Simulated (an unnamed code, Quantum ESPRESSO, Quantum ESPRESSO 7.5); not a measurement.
# Work function of Ir(100), 5 layers, one monolayer of C on top sites

How much energy does it take to lift an electron out of Ir(100), 5 layers, one monolayer of C on top sites, and how far do the settings matter?

Method: plane-wave DFT, PBE, GBRV ultrasoft pseudopotentials (geometry and cross-check by the unnamed code with PAW datasets; geometry under PBE), in Quantum ESPRESSO 7.5.

### Step 1. The starting structure

The cell holds 6 atoms: 5 Ir and 1 C. Its edges and angles: a = 2.715 Å, b = 2.715 Å, c = 26.680 Å, α = 90.0°, β = 90.0°, γ = 90.0°. It derives from Ir. Vacuum lies along c.

### Step 2. Geometry from the unnamed code

A relaxation in the unnamed code fixes the structure of this slab for the runs on it.

Input file input.yaml:

```yaml
crystal:
  lattice:
    - [2.7152900398, 0.0, 0.0]
    - [0.0, 2.7152900398, 0.0]
    - [0.0, 0.0, 26.68]
  atoms:
    - { symbol: Ir, position: [0.0, 0.0, 0.3110944528] }
    - { symbol: Ir, position: [0.5, 0.5, 0.3830584708] }
    - { symbol: Ir, position: [0.0, 0.0, 0.4550224888] }
    - { symbol: Ir, position: [0.5, 0.5, 0.5269865067] }
    - { symbol: Ir, position: [0.0, 0.0, 0.5989505247] }
    - { symbol: C, position: [0.0, 0.0, 0.6802848576] }
kpoints:
  mp_grid: { grid: [10, 10, 1] }
hamiltonian:
  xc: pbe
scf:
  occupations: { method: fermi_dirac, width: 0.1 }
  convergence: { dr2_threshold: 1.0e-08 }
efield:
  axis: 3
  dipole_correction: true
  ramp_position: 0.97
  ramp_width: 0.04
relax:
  f_tol: 0.01
  constraints: [{ sites: [0, 1, 2] }]
output:
  write_potential: true
  write_density: true
  volumetric_format: npy
```

The run is started by

```bash
$ dft run input.yaml --threads 4 --pin off --max-ram 8192MiB --backend cpu --events-out ev --progress --plain --runs-dir out
```

Numbers of over 12 decimals in the logs are rounded to 6 here.

The log of the run:

```text
Engine: dft, aarch64-unknown-linux-gnu
Pseudopotentials: kind: paw
Pseudopotential: Ir, paw, valence charge 17, recommended cutoff 420 eV (normal), Ir.paw
Pseudopotential: C, paw, valence charge 4, recommended cutoff 420 eV (normal), C.paw
Functional definition: PBE
  parameter kappa = 0.804
  parameter beta = 0.066725
  exchange = pbe_x(kappa = kappa, mu = beta*pi^2/3)
  correlation = pbe_c(beta = beta)
Crystal: 6 atoms, lattice volume = 196.706 Å³
Basis set: ecut = 420 eV, 3917 PW (Γ), exchange–correlation on 40×40×360 points (8 copies of the dense FFT grid, shifted against one another)
Bands: 54, of which v1, the nominal top of the filled ones, is band 45 counted from 1 (44 counted from 0)
Symmetry: 8 space group operations
Space group: P4mm (ITA 99), of the structure as read, at distance tolerance 5.8e-5 Å
k-points: 21 of 100
Non-local potential: Ir, projectors of the file, l = 0: 3, l = 1: 2, l = 2: 2, l = 3: 1
Non-local potential: C, projectors of the file, l = 0: 2, l = 1: 2, l = 2: 1
PAW form: soft (Blöchl's): semilocal exchange-correlation on the pseudo side does not see the compensation charge
PAW one-centre angular grid: Ir, 590 points (default); XC on 64 Gauss nodes
PAW one-centre angular grid: C, 110 points (default); XC on 64 Gauss nodes
Initial density: superposition of atomic densities (neutral atoms: chi_scale 0, normalization atom), corrected by the library's trained network
Initial wavefunctions: pseudopotential atomic-orbital guess
Functional: x = pbe(κ = 0.804, μ = 0.219515), c = pbe(β = 0.066725)
SCF iter   1: F=—  HF=-59920.992630 eV  |F-HF|=—  |Δ(HF+E_count)|=         —  Δρ=9.40e-3  dr2=1.46e0  ethr=1.77e-3  p=-0.067 e·Å  D=-6.12e-2 V/Å  ΔV_dip=1.63 eV  dr2_dipole=7.42e-2  V_vac-E_F(+/−)=6.72/5.09 eV  ⟨swp⟩=8.0  Hψ=5004  notcnv=0
efield: sawtooth ramp at fractional position 0.9700 (set: `efield.ramp_position`, or a place that a band, a saddle search or an elastic batch's reference lends), width 0.0400; the density the first Hamiltonian is built on has a dipole p = -0.067 e·Å; the dipole correction subtracts the counter field D = -6.12e-2 V/Å, which shifts the + side's vacuum level by +1.63 eV against the − side's; the planar-averaged density in the ramp window peaks in size at 3.9e-6 e/Å³
preconditioner: auto → LDOS  [metal: Δε(μ)=0.008 eV  Ē_g=6.034 eV  σ=0.100 eV  W_gap=0.02  n_scr=40 (ndim 8)  ℏωp=18.5 eV  f_vac=0.518  D(μ)=6.79/eV (n_scr^D=56)  β→1.0]
SCF iter   2: F=—  HF=-59920.957409 eV  |F-HF|=—  |Δ(HF+E_count)|=   3.52e-2  Δρ=2.84e-3  dr2=2.71e-2  ethr=1.64e-3  p=-0.051 e·Å  D=-4.71e-2 V/Å  ΔV_dip=1.26 eV  dr2_dipole=1.61e-4  V_vac-E_F(+/−)=6.75/5.49 eV  ⟨swp⟩=1.9  Hψ=1369  notcnv=0  defer=2
SCF iter   3: F=—  HF=-59920.956506 eV  |F-HF|=—  |Δ(HF+E_count)|=   9.03e-4  Δρ=1.65e-3  dr2=1.50e-2  ethr=3.05e-5  p=-0.052 e·Å  D=-4.83e-2 V/Å  ΔV_dip=1.29 eV  dr2_dipole=1.84e-4  V_vac-E_F(+/−)=6.77/5.48 eV  ⟨swp⟩=3.0  Hψ=2332  notcnv=0  defer=4
SCF iter   4: F=—  HF=-59920.953939 eV  |F-HF|=—  |Δ(HF+E_count)|=   2.57e-3  Δρ=3.60e-4  dr2=5.63e-4  ethr=1.69e-5  p=-0.051 e·Å  D=-4.68e-2 V/Å  ΔV_dip=1.25 eV  dr2_dipole=1.88e-5  V_vac-E_F(+/−)=6.78/5.53 eV  ⟨swp⟩=2.0  Hψ=1585  notcnv=0  defer=4
SCF iter   5: F=—  HF=-59920.953958 eV  |F-HF|=—  |Δ(HF+E_count)|=   1.93e-5  Δρ=1.36e-4  dr2=1.90e-4  ethr=6.33e-7  p=-0.050 e·Å  D=-4.63e-2 V/Å  ΔV_dip=1.24 eV  dr2_dipole=1.03e-5  V_vac-E_F(+/−)=6.79/5.55 eV  ⟨swp⟩=2.6  Hψ=1978  notcnv=0  defer=4
SCF iter   6: F=—  HF=-59920.953945 eV  |F-HF|=—  |Δ(HF+E_count)|=   1.29e-5  Δρ=5.43e-5  dr2=2.23e-5  ethr=2.14e-7  p=-0.050 e·Å  D=-4.61e-2 V/Å  ΔV_dip=1.23 eV  dr2_dipole=1.44e-6  V_vac-E_F(+/−)=6.79/5.56 eV  ⟨swp⟩=2.8  Hψ=1930  notcnv=0  defer=4
SCF iter   7: F=—  HF=-59920.953922 eV  |F-HF|=—  |Δ(HF+E_count)|=   2.31e-5  Δρ=1.83e-5  dr2=2.23e-6  ethr=2.50e-8  p=-0.050 e·Å  D=-4.60e-2 V/Å  ΔV_dip=1.23 eV  dr2_dipole=2.02e-7  V_vac-E_F(+/−)=6.80/5.57 eV  ⟨swp⟩=2.2  Hψ=1668  notcnv=0  defer=4
SCF iter   8: F=—  HF=-59920.953673 eV  |F-HF|=—  |Δ(HF+E_count)|=   2.50e-4  Δρ=5.71e-6  dr2=7.45e-8  ethr=2.50e-9  p=-0.050 e·Å  D=-4.60e-2 V/Å  ΔV_dip=1.23 eV  dr2_dipole=5.70e-9  V_vac-E_F(+/−)=6.80/5.57 eV  ⟨swp⟩=2.3  Hψ=1701  notcnv=0  defer=4
SCF iter   9: F=—  HF=-59920.953673 eV  |F-HF|=—  |Δ(HF+E_count)|=   1.74e-7  Δρ=2.22e-6  dr2=3.19e-8  ethr=1.12e-11  p=-0.050 e·Å  D=-4.60e-2 V/Å  ΔV_dip=1.23 eV  dr2_dipole=7.76e-9  V_vac-E_F(+/−)=6.80/5.57 eV  ⟨swp⟩=11.2  Hψ=9103  notcnv=0
SCF iter  10: F=-59920.953673 eV  HF=-59920.953673 eV  |F-HF|=3.11e-9  |Δ(HF+E_count)|=   3.93e-8  Δρ=8.54e-7  dr2=3.22e-9  ethr=1.12e-11  p=-0.050 e·Å  D=-4.60e-2 V/Å  ΔV_dip=1.23 eV  dr2_dipole=7.88e-11  V_vac-E_F(+/−)=6.80/5.57 eV  ⟨swp⟩=9.0  Hψ=8004  notcnv=0
SCF 1 converged in 10 iterations: F = -59920.953673 eV  dr2 = 3.22e-9
  greatest PAW one-centre occupation: 1.000 electrons in one spin orbital (limit 2), on the Ir atom at site 3 (counted from 0), in its partial waves of l = 0
relax step   1: F+E_penalty+E_count = -59920.95367291 eV  Δ(F+E_penalty+E_count) = +0.000e0 eV  max|allowed force component| = 3.820e0 eV/Å  Δτ_max = 0.0000 Å  (10 SCF iters, accepted)
Initial density: handed on by an earlier stage of this run
Initial wavefunctions: those handed on with the density
SCF iter   1: F=—  HF=-59922.409966 eV  |F-HF|=—  |Δ(HF+E_count)|=         —  Δρ=2.40e-2  dr2=4.66e0  ethr=3.10e-3  p=-0.050 e·Å  D=-4.60e-2 V/Å  ΔV_dip=1.23 eV  dr2_dipole=1.98e0  V_vac-E_F(+/−)=6.87/5.64 eV  ⟨swp⟩=6.0  Hψ=3232  notcnv=0
efield: sawtooth ramp at fractional position 0.9700 (set: `efield.ramp_position`, or a place that a band, a saddle search or an elastic batch's reference lends), width 0.0400; the density the first Hamiltonian is built on has a dipole p = -0.050 e·Å; the dipole correction subtracts the counter field D = -4.60e-2 V/Å, which shifts the + side's vacuum level by +1.23 eV against the − side's; the planar-averaged density in the ramp window peaks in size at 7.8e-7 e/Å³
preconditioner: auto → LDOS  [metal: Δε(μ)=0.078 eV  Ē_g=6.265 eV  σ=0.100 eV  W_gap=0.19  n_scr=40 (ndim 8)  ℏωp=18.5 eV  f_vac=0.524  D(μ)=5.40/eV (n_scr^D=18)  β→1.0]
SCF iter   2: F=—  HF=-59922.407832 eV  |F-HF|=—  |Δ(HF+E_count)|=   2.13e-3  Δρ=1.80e-2  dr2=2.62e0  ethr=3.10e-3  p=-0.071 e·Å  D=-6.49e-2 V/Å  ΔV_dip=1.73 eV  dr2_dipole=8.89e-2  V_vac-E_F(+/−)=7.28/5.55 eV  ⟨swp⟩=2.0  Hψ=2023  notcnv=0  defer=6
[...]
SCF iter   8: F=—  HF=-59921.489775 eV  |F-HF|=—  |Δ(HF+E_count)|=   2.23e-4  Δρ=6.99e-6  dr2=1.51e-7  ethr=2.42e-9  p=-0.045 e·Å  D=-4.11e-2 V/Å  ΔV_dip=1.10 eV  dr2_dipole=7.53e-9  V_vac-E_F(+/−)=6.61/5.51 eV  ⟨swp⟩=2.6  Hψ=1875  notcnv=0  defer=9
SCF iter   9: F=—  HF=-59921.489775 eV  |F-HF|=—  |Δ(HF+E_count)|=   1.34e-7  Δρ=2.08e-6  dr2=2.37e-8  ethr=1.69e-10  p=-0.045 e·Å  D=-4.11e-2 V/Å  ΔV_dip=1.10 eV  dr2_dipole=5.23e-9  V_vac-E_F(+/−)=6.61/5.51 eV  ⟨swp⟩=2.7  Hψ=1976  notcnv=0  defer=9
SCF iter  10: F=-59921.489775 eV  HF=-59921.489775 eV  |F-HF|=1.45e-8  |Δ(HF+E_count)|=   5.45e-8  Δρ=6.99e-7  dr2=1.38e-9  ethr=1.12e-11  p=-0.045 e·Å  D=-4.11e-2 V/Å  ΔV_dip=1.10 eV  dr2_dipole=1.36e-10  V_vac-E_F(+/−)=6.61/5.51 eV  ⟨swp⟩=10.4  Hψ=8145  notcnv=0
SCF 3 converged in 10 iterations: F = -59921.489775 eV  dr2 = 1.38e-9
  greatest PAW one-centre occupation: 1.004 electrons in one spin orbital (limit 2), on the Ir atom at site 4 (counted from 0), in its partial waves of l = 1
relax step   3: F+E_penalty+E_count = -59921.48977538 eV  Δ(F+E_penalty+E_count) = +7.063e-1 eV  max|allowed force component| = 1.086e1 eV/Å  Δτ_max = 0.1945 Å  (10 SCF iters, rejected (line search))
[...]
relax step   4: F+E_penalty+E_count = -59922.33208945 eV  Δ(F+E_penalty+E_count) = -1.360e-1 eV  max|allowed force component| = 8.338e-1 eV/Å  Δτ_max = 0.0727 Å  (10 SCF iters, accepted)
[...]
relax step   5: F+E_penalty+E_count = -59922.34322558 eV  Δ(F+E_penalty+E_count) = -1.114e-2 eV  max|allowed force component| = 1.602e-1 eV/Å  Δτ_max = 0.0196 Å  (8 SCF iters, accepted)
[...]
relax step   6: F+E_penalty+E_count = -59922.34352116 eV  Δ(F+E_penalty+E_count) = -2.956e-4 eV  max|allowed force component| = 3.085e-2 eV/Å  Δτ_max = 0.0079 Å  (6 SCF iters, accepted)
SCF iter   1: F=—  HF=-59922.343952 eV  |F-HF|=—  |Δ(HF+E_count)|=         —  Δρ=4.92e-4  dr2=3.23e-4  ethr=1.97e-5  p=-0.056 e·Å  D=-5.14e-2 V/Å  ΔV_dip=1.37 eV  dr2_dipole=3.21e-5  V_vac-E_F(+/−)=6.91/5.53 eV  ⟨swp⟩=2.0  Hψ=2183  notcnv=0  defer=6
efield: sawtooth ramp at fractional position 0.9700 (set: `efield.ramp_position`, or a place that a band, a saddle search or an elastic batch's reference lends), width 0.0400; the density the first Hamiltonian is built on has a dipole p = -0.056 e·Å; the dipole correction subtracts the counter field D = -5.14e-2 V/Å, which shifts the + side's vacuum level by +1.37 eV against the − side's; the planar-averaged density in the ramp window peaks in size at 8.6e-7 e/Å³
preconditioner: auto → LDOS  [metal: Δε(μ)=0.045 eV  Ē_g=6.476 eV  σ=0.100 eV  W_gap=0.11  n_scr=40 (ndim 8)  ℏωp=18.5 eV  f_vac=0.530  D(μ)=5.29/eV (n_scr^D=18)  β→1.0]
SCF iter   2: F=—  HF=-59922.343917 eV  |F-HF|=—  |Δ(HF+E_count)|=   3.47e-5  Δρ=2.56e-4  dr2=3.44e-4  ethr=3.63e-7  p=-0.056 e·Å  D=-5.16e-2 V/Å  ΔV_dip=1.38 eV  dr2_dipole=1.02e-5  V_vac-E_F(+/−)=6.91/5.53 eV  ⟨swp⟩=2.9  Hψ=1864  notcnv=0  defer=6
SCF iter   3: F=—  HF=-59922.343902 eV  |F-HF|=—  |Δ(HF+E_count)|=   1.53e-5  Δρ=9.22e-5  dr2=6.61e-5  ethr=3.63e-7  p=-0.056 e·Å  D=-5.14e-2 V/Å  ΔV_dip=1.37 eV  dr2_dipole=3.62e-6  V_vac-E_F(+/−)=6.90/5.53 eV  ⟨swp⟩=2.0  Hψ=1522  notcnv=0  defer=6
SCF iter   4: F=—  HF=-59922.343830 eV  |F-HF|=—  |Δ(HF+E_count)|=   7.14e-5  Δρ=2.60e-5  dr2=3.69e-6  ethr=7.43e-8  p=-0.056 e·Å  D=-5.15e-2 V/Å  ΔV_dip=1.37 eV  dr2_dipole=1.42e-7  V_vac-E_F(+/−)=6.91/5.53 eV  ⟨swp⟩=1.7  Hψ=1302  notcnv=0  defer=6
SCF iter   5: F=—  HF=-59922.343587 eV  |F-HF|=—  |Δ(HF+E_count)|=   2.44e-4  Δρ=4.84e-6  dr2=1.02e-7  ethr=4.14e-9  p=-0.056 e·Å  D=-5.15e-2 V/Å  ΔV_dip=1.37 eV  dr2_dipole=1.36e-9  V_vac-E_F(+/−)=6.91/5.53 eV  ⟨swp⟩=2.0  Hψ=1648  notcnv=0  defer=6
SCF iter   6: F=-59922.343587 eV  HF=-59922.343587 eV  |F-HF|=1.05e-8  |Δ(HF+E_count)|=   5.89e-9  Δρ=1.51e-6  dr2=5.21e-9  ethr=1.12e-11  p=-0.056 e·Å  D=-5.15e-2 V/Å  ΔV_dip=1.37 eV  dr2_dipole=3.62e-12  V_vac-E_F(+/−)=6.91/5.53 eV  ⟨swp⟩=9.1  Hψ=9217  notcnv=0
SCF 7 converged in 6 iterations: F = -59922.343587 eV  dr2 = 5.21e-9
relax step   7: F+E_penalty+E_count = -59922.34358653 eV  Δ(F+E_penalty+E_count) = -6.537e-5 eV  max|allowed force component| = 2.461e-3 eV/Å  Δτ_max = 0.0047 Å  (6 SCF iters, accepted)
NSCF: frozen V_eff on 21 k-points
the band table was solved once a step of the walk had ended and its energy, with any forces and stress, was formed, with the checks that follow a solve (5246 applications of the Hamiltonian). They found nothing against the state; the energy, forces and stress were not computed again (output.eigenvalues in the input reference)
WARN: The output density's exchange-correlation potential varies sharply where the density is thin. Do not read a vacuum level from v_tot or v_xc, or from such a field of the output density. On a cell that repeats whose density bears no net charge and no dipole along the vacuum's axis use v_es (v_loc + v_h of the components); under efield.dipole_correction with no amplitude use v_es + v_field, which holds any externa [...]
SCF converged after 6 iterations
Free energy (F): -59922.343587 eV
Harris-Foulkes:  -59922.343587 eV  (|F-HF|=1.05e-8)
Internal energy: -59922.165747 eV  (E = F + TS)
E sigma→0 (E₀):  -59922.254667 eV
Entropy (-TS):   -0.177839 eV (-29.640 meV/atom)
Fermi energy:    5.847747 eV
Dipole field:    D = -0.051485 V/Å  (p = -0.055967 e·Å, saw-weighted, corrected)
Work function:   Φ+ = 6.9060 eV   Φ− = 5.5323 eV
Levels:          The Fermi level and band energies are counted from a zero that moves with the ramp; work functions are not
--- Per-component energies (eV) ---
  E_band       = -2081.593896
  E_kinetic    = 3190.446854
  E_local      = -169338.101142  (includes V_loc(G=0)·N_el)
  E_nonlocal   = 394.076029
  E_hartree    = 83196.161801
  E_xc         = -1382.385157
  E_vxc        = -1552.348869  (∫ρ·V_xc dr)
  E_paw        = -46215.383494  (= ΣΔE_a)
  E_vpaw       = -1165.046318  (= ΣTr[D̂ρ^β])
  E_aug_tail   = 0.000294  (compensation charges beyond the density's cutoff)
  E_efield     = 0.001441  (sawtooth field / dipole correction)
  E_vefield    = -2.952459  (∫n·V_field dr)
  E_ewald      = 70233.017626
  E_smearing   = -0.177839  (= −TS)
  E_closure    = 0.000000  (closes the sum)
  Σ components = -59922.343587   (vs F -59922.343587, Δ=0.00e0)
--- Forces (eV/Å), atoms counted from 1 ---
  atom   1  Ir     0.00000000     0.00000000     0.52306375
  atom   2  Ir    -0.00000000     0.00000000    -0.83221288
  atom   3  Ir     0.00000000     0.00000000     0.31072014
  atom   4  Ir     0.00000000    -0.00000000     0.00206312
  atom   5  Ir    -0.00000000     0.00000000    -0.00117431
  atom   6  C     -0.00000000    -0.00000000    -0.00246077
  max |Σ_I F_I| component: 9.45e-7 eV/Å
--- Band table (eV; the first three rows and the last of 21) ---
  k-point 0: bands = [... 41 lower, 4.9613, 5.5779, 5.5928, 5.5928, 5.9107, 6.0621, 6.5618, 6.8590, ... 5 higher]
  k-point 1: bands = [... 41 lower, 4.8904, 5.0487, 5.0568, 5.6326, 5.7883, 6.1211, 6.2645, 6.6356, ... 5 higher]
  k-point 2: bands = [... 41 lower, 4.6905, 4.7715, 4.9915, 5.2583, 5.6832, 6.0009, 6.2101, 6.6530, ... 5 higher]
  k-point 20: bands = [... 41 lower, 7.1428, 7.1428, 7.3608, 7.3875, 7.6545, 7.7368, 8.1490, 9.5606, ... 5 higher]
--- Relaxed structure (7 steps of the walk, 6 accepted, 0 SCFs on fresh bases) ---
  F+E_penalty+E_count = -59922.34358653 eV   max|allowed force component| = 2.461e-3 eV/Å
  atoms:
    - { symbol: Ir, position: [0.0, 0.0, 0.3110944528] }
    - { symbol: Ir, position: [0.500000, 0.500000, 0.3830584708] }
    - { symbol: Ir, position: [0.0, 0.0, 0.455022] }
    - { symbol: Ir, position: [0.500000, 0.500000, 0.527554] }
    - { symbol: Ir, position: [1.0527353433873293e-17, 0, 0.604465] }
    - { symbol: C, position: [-2.0505968901301384e-17, 0.0, 0.669543] }
```

Run time: 30 s. Hardware: 4 threads of Arm Neoverse V2, shared host; peak memory 0.58 GiB; 1.9 min of CPU time.

Step by step:

| step | energy less that of the first step (eV) | largest force component (eV/Å) |
| --- | --- | --- |
| 1 | 0.0000 | 3.8201 |
| 2 | -1.2424 | 2.5170 |
| 3 | -0.5361 | 10.8606 |
| 4 | -1.3784 | 0.8338 |
| 5 | -1.3896 | 0.1602 |
| 6 | -1.3898 | 0.0309 |
| 7 | -1.3899 | 0.0025 |

Relaxation step 3 was tried and not accepted.

The atoms that moved most (Å):

| atom | dx | dy | dz | length |
| --- | --- | --- | --- | --- |
| C6 | 0.000 | 0.000 | -0.287 | 0.287 |
| Ir5 | 0.000 | 0.000 | 0.147 | 0.147 |
| Ir4 | 0.000 | 0.000 | 0.015 | 0.015 |

The relaxed structure:

```xyz
6
Lattice="2.7153 0.0000 0.0000 0.0000 2.7153 0.0000 0.0000 0.0000 26.6800" Properties=species:S:1:pos:R:3
Ir    0.0000    0.0000    8.3000
Ir    1.3576    1.3576   10.2200
Ir    0.0000    0.0000   12.1400
Ir    1.3576    1.3576   14.0751
Ir    0.0000    0.0000   16.1271
C     0.0000    0.0000   17.8634
```

The relaxation lowers the energy by 232 meV an atom. Held were the atoms numbered 1, 2 and 3; the forces quoted are those on the free ones.

This step gave:

| Item | Value |
| --- | --- |
| free energy | -59922.3436 eV |
| energy at zero smearing | -59922.2547 eV |
| smearing term TS | 0.1778 eV |
| Fermi energy | 5.848 eV |
| symmetry operations | 8 |
| work function of the upper face | 6.906 eV |
| work function of the lower face | 5.532 eV |
| dipole along the normal | -0.05597 e·Å |

[end of part 1 of 6]

[Logs are printed without paths, hosts, clocks, repeated set-up lines and the standing remarks that a program may print on its own settings, such as how far it seeks lower states.]

[Hosts, paths, dates, database ids (printed as entryN), source tags and the programs' standing remarks are cut or masked in the printed files.]

[Maps of the electrostatic potential energy from the unnamed code leave out the sawtooth potential of an applied field or a dipole correction, so their vacuum need not be flat; planar profiles and work functions include it.]
